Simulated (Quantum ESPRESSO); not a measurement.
# Calculated records

**K3HO (Pm-3m): modes at Γ and the response to a field**

The structure is cubic, space group Pm-3m (No. 221). Conventional cell: a = 4.997 Å, b = 4.997 Å, c = 4.997 Å, α = 90.00°, β = 90.00°, γ = 90.00°. Nearest to H lie 12 K at 3.53 Å. Nearest to O lie 6 K at 2.50 Å. K has 2 O at 2.50 Å nearest. Farther neighbours and most contacts between anions are not listed.

```yaml
method: DFT LDA, scalar-relativistic, plane waves, PseudoDojo norm-conserving pseudopotentials
program: Quantum ESPRESSO 7.5
settings_of_one_run: cutoff 72 Ry, 4×4×4 k-mesh, fixed occupations, response threshold 1.00e-18, field response on, q point (0, 0, 0)
notes: The structure was built from a prototype and need not be the compound’s stable phase. These are harmonic frequencies at zero temperature: anharmonic shifts and linewidths and thermal expansion are left out. The relaxation ran at 72 Ry, under the 84 Ry recommended for these files; the stress of so short a basis can leave the cell about one per cent too small.
space_group_after_relaxation: Pm-3m
volume_per_atom: 25.0 Å³
gap_on_the_k_mesh: 1.52 eV
highest_optical_zone_centre_mode_no_lo_to_term: 294.1 cm⁻¹
lowest_optical_zone_centre_mode: -166.3 cm⁻¹
highest_mode_moved_by_the_lo_to_term: 456.1 cm⁻¹
mean_high_frequency_dielectric_constant: 3.12
largest_born_charge_in_size_third_of_the_trace: 2.29 e
imaginary_optical_modes_at_the_zone_centre_no_q_mesh_in_this_session: yes
```

At the LDA level the optical modes of K3HO (Pm-3m) at the zone centre (no LO-TO term) run from 166i to 294 cm⁻¹, so the structure is a saddle point, with 6 modes beyond 10i cm⁻¹ there. Along the directions run, the highest mode that the macroscopic field moves lies at 456 cm⁻¹.

Measured cost of this study's runs, whether or not they are used above (LDA, K3HO, 5 atoms, k-mesh 4×4×4), on shared hosts:

| program | run | cutoff | hardware | runs | wall time |
| --- | --- | --- | --- | --- | --- |
| Quantum ESPRESSO's pw.x | SCF | 72 Ry | 4 MPI ranks of Arm Neoverse V1 | 7 | 9.6 to 18 s each |
| Quantum ESPRESSO's pw.x | cell relaxation | 72 Ry | 4 MPI ranks of Arm Neoverse V1 | 2 | 80 s to 2 min each |
| Quantum ESPRESSO's ph.x | phonons by linear response | 72 Ry | 4 MPI ranks of Arm Neoverse V1 | 3 | 8.7 min each |
| Quantum ESPRESSO's dynmat.x | zone-centre modes, IR and Raman | 72 Ry | 1 thread of Arm Neoverse V1 | 2 | 0.45 s each |
| Quantum ESPRESSO's pw.x | SCF | 25 Ry | 4 MPI ranks of Arm Neoverse V1 | 1 | 2.5 s |
| Quantum ESPRESSO's ph.x | phonons by linear response (altered settings) | 25 Ry | 4 MPI ranks of Arm Neoverse V1 | 1 | 58 s |
| Quantum ESPRESSO's pw.x | SCF | 36 Ry | 4 MPI ranks of Arm Neoverse V1 | 1 | 5.2 s |
| Quantum ESPRESSO's ph.x | phonons by linear response (altered settings) | 36 Ry | 4 MPI ranks of Arm Neoverse V1 | 1 | 2.5 min |
| Quantum ESPRESSO's pw.x | SCF | 47 Ry | 4 MPI ranks of Arm Neoverse V1 | 1 | 8.5 s |
| Quantum ESPRESSO's pw.x | SCF | 58 Ry | 4 MPI ranks of Arm Neoverse V1 | 1 | 11 s |
| Quantum ESPRESSO's pw.x | SCF | 90 Ry | 4 MPI ranks of Arm Neoverse V1 | 1 | 20 s |

Each time is that of one step. Some steps read the files of earlier runs, which need not all be listed here.

[Host names and launcher messages were left out of these logs when they were recorded.]

[Logs are printed without paths, hosts, clocks, repeated set-up lines and the standing remarks that a program may print on its own settings, such as how far it seeks lower states.]

[Hosts, paths, dates, database ids (printed as entryN), source tags and the programs' standing remarks are cut or masked in the printed files.]
